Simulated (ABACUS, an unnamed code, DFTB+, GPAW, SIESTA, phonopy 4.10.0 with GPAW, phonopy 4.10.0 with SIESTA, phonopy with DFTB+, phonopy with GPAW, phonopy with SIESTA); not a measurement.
# Li3Ti (Pm-3m): modes at Γ in several programs

Aim: the zone-centre modes of Li3Ti (Pm-3m) from the forces on displaced atoms, in more than one program.

Method: DFT LDA, scalar-relativistic, plane waves, GPAW PAW setups (first level), in GPAW 26.7.0.

Report form: the programs' logs are mostly left out.

The structure was built from a prototype and need not be the compound's stable phase.

**1. Starting point**

The structure is cubic, space group Pm-3m (No. 221). Conventional cell: a = 4.259 Å, b = 4.259 Å, c = 4.259 Å, α = 90.00°, β = 90.00°, γ = 90.00°. Nearest to Ti lie 12 Li at 3.01 Å. Li has 4 Ti at 3.01 Å and 8 Li at 3.01 Å nearest. Farther neighbours are not listed.

**2. A probe with smearing**

A cheap run with smearing and empty bands tells whether the crystal has a gap, which sets the smearing width and the k meshes later on.

This step: DFT LDA, scalar-relativistic, plane waves, PAW; PAW set soft_1 (unnamed code).

input.yaml reads:

```yaml
crystal:
  lattice:
    - [4.25947138, 0.0, 0.0]
    - [0.0, 4.25947138, 0.0]
    - [0.0, 0.0, 4.25947138]
  atoms:
    - { symbol: Ti, position: [0.0, 0.0, 0.0] }
    - { symbol: Li, position: [0.0, 0.5, 0.5] }
    - { symbol: Li, position: [0.5, 0.0, 0.5] }
    - { symbol: Li, position: [0.5, 0.5, 0.0] }
kpoints:
  mp_grid: { grid: [4, 4, 4] }
hamiltonian:
  xc: lda
  pseudopotentials: { kind: paw, paw: { folder: soft_1 }, xc_functional: pbe }
scf:
  occupations: { method: gaussian, width: 0.1 }
output:
  forces: true
  stress: true
  eigenvalues: true
```

Launch:

```sh
$ dft run input.yaml --threads 2 --pin off --max-ram 5120MiB --backend cpu --events-out ev --progress --plain --runs-dir out
```

Run time: 1.4 s. Hardware: 2 threads of AMD EPYC 9R14 (Zen 4), shared host; peak memory 0.35 GiB; 1.6 s of CPU time.

Worked out from the results:

```yaml
pressure: -3.578 GPa
volume_per_atom: 19.32 Å³
gap_on_the_k_mesh: 0 eV
```

No gap opens on this mesh, so smearing is kept; the start stands at -3.6 GPa.

**3. The level's own cell, ABACUS LDA**

A level has its own equilibrium cell, which is sought here; levels that aren't relaxed below take the first one's cell. Plane waves with PseudoDojo NC potentials: the basis doesn't move with the atoms and converges with the cutoff.

This step: DFT LDA, scalar-relativistic, plane waves, PseudoDojo norm-conserving pseudopotentials (ABACUS 3.10.1).

relax.py reads:

```python
import os
import numpy as np
from ase.io import read, write
import re
import subprocess
from ase.calculators.calculator import Calculator, all_changes
from ase.data import atomic_masses, atomic_numbers
from ase.units import Bohr, GPa
from ase.constraints import FixSymmetry
from ase.optimize import BFGS
from ase.filters import FrechetCellFilter

INPUT = """INPUT_PARAMETERS
calculation scf
basis_type pw
dft_functional lda
ecutwfc 88.0
pseudo_dir ../pseudo
smearing_method fd
smearing_sigma 0.00735
scf_thr 1e-10
scf_nmax 200
mixing_type broyden
mixing_beta 0.5
symmetry 1
cal_force 1
cal_stress 1
"""
KPT = "K_POINTS\n0\nGamma\n10 10 10 0 0 0\n"


class Abacus(Calculator):
    implemented_properties = ['energy', 'free_energy', 'forces', 'stress']

    def calculate(self, atoms=None, properties=None, system_changes=all_changes):
        super().calculate(atoms, properties, system_changes)
        a, d = self.atoms, self.directory
        elements = list(dict.fromkeys(a.symbols))
        stru = 'ATOMIC_SPECIES\n' + ''.join(f'{e} {atomic_masses[atomic_numbers[e]]:.4f} {e}.upf\n' for e in elements)
        stru += f'\nLATTICE_CONSTANT\n{1 / Bohr:.10f}\n\nLATTICE_VECTORS\n' + ''.join('%.10f %.10f %.10f\n' % tuple(v) for v in a.cell)
        stru += '\nATOMIC_POSITIONS\nDirect\n'
        for e in elements:
            x = a.get_scaled_positions(wrap=False)[a.symbols == e]
            stru += f'\n{e}\n0.0\n{len(x)}\n' + ''.join('%.10f %.10f %.10f 1 1 1\n' % tuple(v) for v in x)
        os.makedirs(d, exist_ok=True)
        for name, text in (('INPUT', INPUT), ('KPT', KPT), ('STRU', stru)):
            open(f'{d}/{name}', 'w').write(text)
        subprocess.run('abacus > abacus.out', shell=True, cwd=d, check=True)
        log = open(f'{d}/OUT.ABACUS/running_scf.log').read()
        if 'convergence has not been achieved' in log:
            raise RuntimeError('SCF not converged')
        rows = lambda head, n, k: np.array([l.split()[-3:] for l in log.split(head)[-1].split('\n') if len(l.split()) == k and re.search(r'\d\.\d', l)][:n], float)
        self.results['energy'] = self.results['free_energy'] = float(re.findall(r'!FINAL_ETOT_IS\s+(\S+)', log)[-1])
        self.results['forces'] = rows('TOTAL-FORCE (eV/Angstrom)', len(a), 4)
        if 'TOTAL-STRESS' in log:
            self.results['stress'] = -rows('TOTAL-STRESS (KBAR)', 3, 3).flat[[0, 4, 8, 5, 2, 1]] * 0.1 * GPa


def calculator(label):
    return Abacus(directory=label)

atoms = read('POSCAR')
atoms.set_constraint(FixSymmetry(atoms, symprec=1e-3))
atoms.calc = calculator('relax')
opt = BFGS(FrechetCellFilter(atoms), trajectory='relax.traj')
if not opt.run(fmax=0.002, steps=80):
    raise RuntimeError('relaxation not converged')
print('cell', atoms.cell.cellpar().round(4), 'volume per atom', round(atoms.get_volume() / len(atoms), 4))
```

POSCAR reads:

```
Ti Li
 1.0000000000000000
     4.2594713799999999    0.0000000000000000    0.0000000000000000
     0.0000000000000000    4.2594713799999999    0.0000000000000000
     0.0000000000000000    0.0000000000000000    4.2594713799999999
 Ti  Li 
   1   3
Direct
  0.0000000000000000  0.0000000000000000  0.0000000000000000
  0.0000000000000000  0.5000000000000000  0.5000000000000000
  0.5000000000000000  0.0000000000000000  0.5000000000000000
  0.5000000000000000  0.5000000000000000  0.0000000000000000
```

Launch:

```sh
$ OMP_NUM_THREADS=2 python relax.py
```

The run was cut off at its time limit.

The time allotted to this level ran out, so this level gives no phonons.

**4. Displaced cells, GPAW LDA**

At the zone centre all cells move alike, so single atoms of the unit cell are moved, by 0.02 Å along the few directions that symmetry leaves unlike. Plane waves don't move with the atoms and converge with the cutoff; the PAW setups add fixed atomic parts. No relaxation ended before, so this is the starting cell.

This step: DFT LDA, scalar-relativistic, plane waves, GPAW PAW setups (GPAW 26.7.0).

forces.py reads:

```python
import os
import numpy as np
from ase.io import read, write
from gpaw import GPAW, PW, FermiDirac
from glob import glob
from ase.parallel import parprint, world

def calculator(label):
    return GPAW(mode=PW(650), xc='LDA', kpts={'size': (10, 10, 10), 'gamma': True}, occupations=FermiDirac(0.1),
                convergence={'forces': 1e-4, 'density': 1e-7}, maxiter=200, txt=label + '.txt')

forces = []
for name in sorted(glob('POSCAR-*')):
    atoms = read(name, format='vasp')
    atoms.calc = calculator(name.replace('POSCAR', 'disp'))
    forces.append(atoms.get_forces())
    parprint(name, 'energy', round(atoms.get_potential_energy(), 6), 'eV  largest force', round(float(abs(forces[-1]).max()), 5), 'eV/A', flush=True)
if world.rank == 0:
    np.save('forces.npy', np.array(forces))
```

POSCAR is that of step 3.

displace.py reads:

```python
import phonopy
from phonopy.interface.calculator import read_crystal_structure, write_supercells_with_displacements

cell, info = read_crystal_structure('POSCAR', interface_mode='vasp')
ph = phonopy.Phonopy(cell, supercell_matrix=[1, 1, 1], primitive_matrix='P')
ph.generate_displacements(distance=0.02)
write_supercells_with_displacements('vasp', ph.supercell, ph.supercells_with_displacements)
ph.save('phonopy_disp.yaml')
print(len(ph.supercells_with_displacements), 'displaced supercells of', len(ph.supercell), 'atoms')
```

Launch:

```sh
$ python displace.py
$ mpirun -n 2 gpaw python forces.py
```

Worked out from the results:

```
net force left over, by displaced cell : 0, 0 eV/Å
```

The largest force components lie between 0.030 and 0.053 eV/Å.

**5. From forces to phonons, GPAW LDA**

Forces over shifts give the constants, symmetry fills in the rest, and the drift of the forces is removed so that the acoustic modes vanish at Γ.

phonons.py reads:

```python
import numpy as np
import phonopy

ph = phonopy.load('phonopy_disp.yaml', produce_fc=False, is_nac=False)
f = np.load('forces.npy')
ph.forces = f - f.mean(axis=1, keepdims=True)
ph.produce_force_constants()
ph.symmetrize_force_constants()
ph.run_qpoints([[0, 0, 0]])
print('THz', np.round(ph.qpoints.frequencies[0], 3))
ph.set_irreps([0, 0, 0], degeneracy_tolerance=0.05)
ph.show_irreps()
```

Launch:

```sh
$ python phonons.py
```

Worked out from the results:

* highest optical zone-centre mode (no LO-TO term): 327.5 cm⁻¹
* lowest optical zone-centre mode: 176.5 cm⁻¹

No LO-TO term; unit eigenvectors of the mass-weighted matrix. The modes at Γ (shares of kinetic energy by element, %):

| mode | frequency (cm⁻¹) | symmetry | Ti % | Li % |
| --- | --- | --- | --- | --- |
| 1 | 0.0 | T1u | 70 | 30 |
| 2 | 0.0 | T1u | 70 | 30 |
| 3 | 0.0 | T1u | 70 | 30 |
| 4 | 176.5 | T1u | 23 | 77 |
| 5 | 176.5 | T1u | 23 | 77 |
| 6 | 176.5 | T1u | 23 | 77 |
| 7 | 297.4 | T2u | 0 | 100 |
| 8 | 297.4 | T2u | 0 | 100 |
| 9 | 297.4 | T2u | 0 | 100 |
| 10 | 327.5 | T1u | 7 | 93 |
| 11 | 327.5 | T1u | 7 | 93 |
| 12 | 327.5 | T1u | 7 | 93 |

Displacements in mode 6 (176.5 cm⁻¹), the largest set to 1:
```
Ti1  0.05  0.04 -0.22
Li2 -0.22 -0.05  0.27
Li3 -0.06 -0.19  0.27
Li4 -0.06 -0.05  1.00
```

Displacements in mode 7 (297.4 cm⁻¹), the largest set to 1:
```
Ti1  0.00  0.00  0.00
Li2  0.00  0.07 -1.00
Li3  0.02  0.00  1.00
Li4 -0.02 -0.07  0.00
```

The lowest optical mode at Γ lies at 176 cm⁻¹.

**6. Displaced cells, SIESTA LDA DZP**

Strictly confined atomic orbitals (DZP) keep the basis small; forces then carry an error of the basis and a ripple from the real-space grid. No relaxation ended before, so this is the starting cell.

This step: DFT LDA, numerical atomic orbitals (DZP), PseudoDojo norm-conserving pseudopotentials converted to PSML (SIESTA 5.4.2).

forces.py reads:

```python
import os
import numpy as np
from ase.io import read, write
from ase.units import Rydberg
from ase.calculators.siesta import Siesta
from ase.calculators.siesta.parameters import Species
from glob import glob

def calculator(label):
    return Siesta(label='siesta', directory=label, command='mpirun -n 2 siesta < PREFIX.fdf > PREFIX.out', xc='PW92', basis_set='DZP',
                  energy_shift=0.002 * Rydberg, mesh_cutoff=800 * Rydberg, spin='non-polarized', pseudo_path=os.path.abspath('pseudo'), symlink_pseudos=True,
                  species=[Species(symbol=e, basis_set='DZP', pseudopotential=e + '.psml') for e in ['Ti', 'Li']],
                  fdf_arguments={'kgrid.MonkhorstPack': ['10 0 0 0.0', '0 10 0 0.0', '0 0 10 0.0'], 'SCF.DM.Tolerance': 1e-6, 'MaxSCFIterations': 200, 'SCF.MustConverge': True,
                                 'ElectronicTemperature': '0.1 eV', 'SCF.Mixer.Weight': 0.2, 'SCF.Mixer.History': 8, 'Diag.ParallelOverK': True, 'PAO.Polarization.NonPerturbative': True,
                                 'Grid.CellSampling': ['0.5 0.5 0.0', '0.5 0.0 0.5', '0.0 0.5 0.5']})

forces = []
for name in sorted(glob('POSCAR-*')):
    atoms = read(name, format='vasp')
    atoms.calc = calculator(name.replace('POSCAR', 'disp'))
    forces.append(atoms.get_forces())
    print(name, 'energy', round(atoms.get_potential_energy(), 6), 'eV  largest force', round(float(abs(forces[-1]).max()), 5), 'eV/A', flush=True)
np.save('forces.npy', np.array(forces))
```

POSCAR is that of step 4.

displace.py is that of step 4.

Launch:

```sh
$ python displace.py
$ python forces.py
```

Worked out from the results:

| Item | Value |
| --- | --- |
| net force left over, by displaced cell | 6.00e-5, 1.00e-5 eV/Å |

The largest force components lie between 0.032 and 0.055 eV/Å.

**7. From forces to phonons, SIESTA LDA DZP**

phonons.py is that of step 5.

Launch:

```sh
$ python phonons.py
```

Numbers from this step:

| Property | Result |
| --- | --- |
| highest optical zone-centre mode (no LO-TO term) | 337.6 cm⁻¹ |
| lowest optical zone-centre mode | 183.4 cm⁻¹ |

No LO-TO term; unit eigenvectors of the mass-weighted matrix. The modes at Γ (shares of kinetic energy by element, %):

| mode | frequency (cm⁻¹) | symmetry | Ti % | Li % |
| --- | --- | --- | --- | --- |
| 1 | 0.0 | T1u | 70 | 30 |
| 2 | 0.0 | T1u | 70 | 30 |
| 3 | 0.0 | T1u | 70 | 30 |
| 4 | 183.4 | T1u | 23 | 77 |
| 5 | 183.4 | T1u | 23 | 77 |
| 6 | 183.4 | T1u | 23 | 77 |
| 7 | 306.7 | T2u | 0 | 100 |
| 8 | 306.7 | T2u | 0 | 100 |
| 9 | 306.7 | T2u | 0 | 100 |
| 10 | 337.6 | T1u | 7 | 93 |
| 11 | 337.6 | T1u | 7 | 93 |
| 12 | 337.6 | T1u | 7 | 93 |

The highest optical mode goes from 327 cm⁻¹ in the first level to 338 cm⁻¹ in the same cell.

**8. Side by side: GPAW LDA 650 and SIESTA LDA DZP**

Both runs label their modes, so like is set beside like.

Numbers from this step:

* root-mean-square difference: 8.91 cm⁻¹
* largest difference: 10.18 cm⁻¹

Optical modes, paired by symmetry label. Frequencies side by side, by row:

| q (reciprocal lattice) | mode | GPAW LDA 650 (cm⁻¹) | SIESTA LDA DZP (cm⁻¹) |
| --- | --- | --- | --- |
| 0 0 0 | 4 | 176.5 | 183.4 |
| 0 0 0 | 5 | 176.5 | 183.4 |
| 0 0 0 | 6 | 176.5 | 183.4 |
| 0 0 0 | 7 | 297.4 | 306.7 |
| 0 0 0 | 8 | 297.4 | 306.7 |
| 0 0 0 | 9 | 297.4 | 306.7 |
| 0 0 0 | 10 | 327.5 | 337.6 |
| 0 0 0 | 11 | 327.5 | 337.6 |
| 0 0 0 | 12 | 327.5 | 337.6 |

The largest difference on the solved modes is 10.2 cm⁻¹, 3.1 % of the first level's highest frequency, on a mode that goes from 327 to 338 cm⁻¹.

**9. All levels side by side**

Results are set side by side.

Optical modes at the zone centre, no LO-TO term. Levels:

| level | volume (Å³/atom) | highest (cm⁻¹) | median (cm⁻¹) | lowest optical (cm⁻¹) | imaginary modes |
| --- | --- | --- | --- | --- | --- |
| GPAW LDA 650 | 19.32 | 327.5 | 297.4 | 176.5 | 0 |
| SIESTA LDA DZP | 19.32 | 337.6 | 306.7 | 183.4 | 0 |

The highest mode spans 327.5 to 337.6 cm⁻¹ over the rows.

**10. Results**

| Item | Value |
| --- | --- |
| highest and lowest optical mode, GPAW LDA 650 | 328 and 176 cm⁻¹ |
| highest and lowest optical mode, SIESTA LDA DZP | 338 and 183 cm⁻¹ |
| highest optical zone-centre mode (no LO-TO term) (first level) | 327.5 cm⁻¹ |

In words: With GPAW LDA the optical modes of Li3Ti at the zone centre run from 176 to 327 cm⁻¹, so it is stable at Γ. In the first level's cell, SIESTA LDA DZP misses GPAW LDA 650 by 2.7 % of its highest frequency (root mean square). Run on this crystal but set aside and not shown: DFTB+ GFN1-xTB (far from the first level; it missed the first level by 463 % in the root mean square). No phonons were obtained from ABACUS LDA. No row of the table has an imaginary mode at the zone centre; other wavevectors were not solved. These are harmonic frequencies in the cell as listed, which was not relaxed: anharmonic shifts and linewidths are left out, and soft modes can hang on that cell. In a metal the frequencies hang on the k mesh and the smearing, most of all near Kohn anomalies. The runs are without spin polarisation, although the cell has an odd electron count or an open d or f shell, so a magnetic state was not tested. The unnamed code's run uses PAW files made for PBE under another functional. The structure is a hypothetical one, built on a prototype. The electrons are smeared by 0.1 eV in the forces, which acts like an electron temperature; in a metal or semimetal, modes can move by several per cent with it and with the k mesh.

[Host names and launcher messages were left out of these logs when they were recorded.]

[Logs are printed without paths, hosts, clocks, repeated set-up lines and the standing remarks that a program may print on its own settings, such as how far it seeks lower states.]

[Hosts, paths, dates, database ids (printed as entryN), source tags and the programs' standing remarks are cut or masked in the printed files.]
